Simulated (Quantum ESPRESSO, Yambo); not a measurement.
Related calculations, starting from ZrSe2 (1T monolayer).

The cell holds 3 atoms: 1 Zr and 2 Se. Its edges and angles: a = 3.808 Å, b = 3.808 Å, c = 16.000 Å, α = 90.0°, β = 90.0°, γ = 120.0°. Vacuum lies along c.

```xyz
3
Lattice="3.8082 0.0000 0.0000 -1.9041 3.2980 0.0000 0.0000 0.0000 16.0000" Properties=species:S:1:pos:R:3
Zr    0.0000    0.0000    8.0000
Se    0.0000    2.1987    9.5766
Se    1.9041    1.0993    6.4234
```

The structure was relaxed with PBE. The runs that relaxed it are not among those shown.

Gaps on the mesh. One mesh (6×6×1), Godby-Needs plasmon pole, 124 bands in every cell; biaxial strain per length. Bindings count from the shifted direct gap of the exciton run. Program: Yambo 5.3.0.

```
 run  strain (%)  PBE gap (eV)  G0W0 gap (eV)
-2 %          -2         0.277          1.148
+0 %           0         0.530          1.504
+2 %           2         0.751          1.806
```

Fit the last column against the strain by a straight line and predict the withheld run, -1 % (strain = -1). How good is the prediction?

Least squares: the means are x = 0 and y = 1.486 eV; Σ(x − x̄)(y − ȳ) = 1.316 and Σ(x − x̄)² = 8, so the slope is 0.1645.

G0W0: 1.486 +0.1645 x eV, with an r.m.s. residual of 0.013 eV. It predicts 1.321 eV; the run gave 1.334 eV, a miss of +0.013 eV, 2 % of the range of the series. The prediction is good.

At zero strain the slopes are +119 (PBE) and +164 (G0W0) meV per %.

Limits: not at the basis limit; no spin-orbit coupling.

Wall times in the study that this comes from, which may hold more runs than are used here (PBE, ZrSe2, 3 atoms, cutoff 104 Ry), on shared hosts:

| program | run | k-mesh | bands | hardware | runs | wall time |
| --- | --- | --- | --- | --- | --- | --- |
| Quantum ESPRESSO's pw.x | SCF | 9×9×1 | – | 8 MPI ranks of AMD EPYC 7R43 (Zen 3) | 4 | 39 to 75 s each |
| Quantum ESPRESSO's pw.x | states at fixed density | 6×6×1 | 124 | 8 MPI ranks of AMD EPYC 7R43 (Zen 3) | 4 | 26 to 38 s each |

Each time is that of one step. Some steps read the files of earlier runs, which need not all be listed here.

[Paths, hosts, dates, memory and timing lines, banners, echoed tables and standing remarks are left out of the program output.]

[Logs are printed without paths, hosts, clocks, repeated set-up lines and the standing remarks that a program may print on its own settings, such as how far it seeks lower states.]

[Runs of the session that timed out or met a known fault of the program may be left out.]

[Hosts, paths, dates, database ids (printed as entryN), source tags and the programs' standing remarks are cut or masked in the printed files.]

[This study's Quantum ESPRESSO runs used version 7.5.]
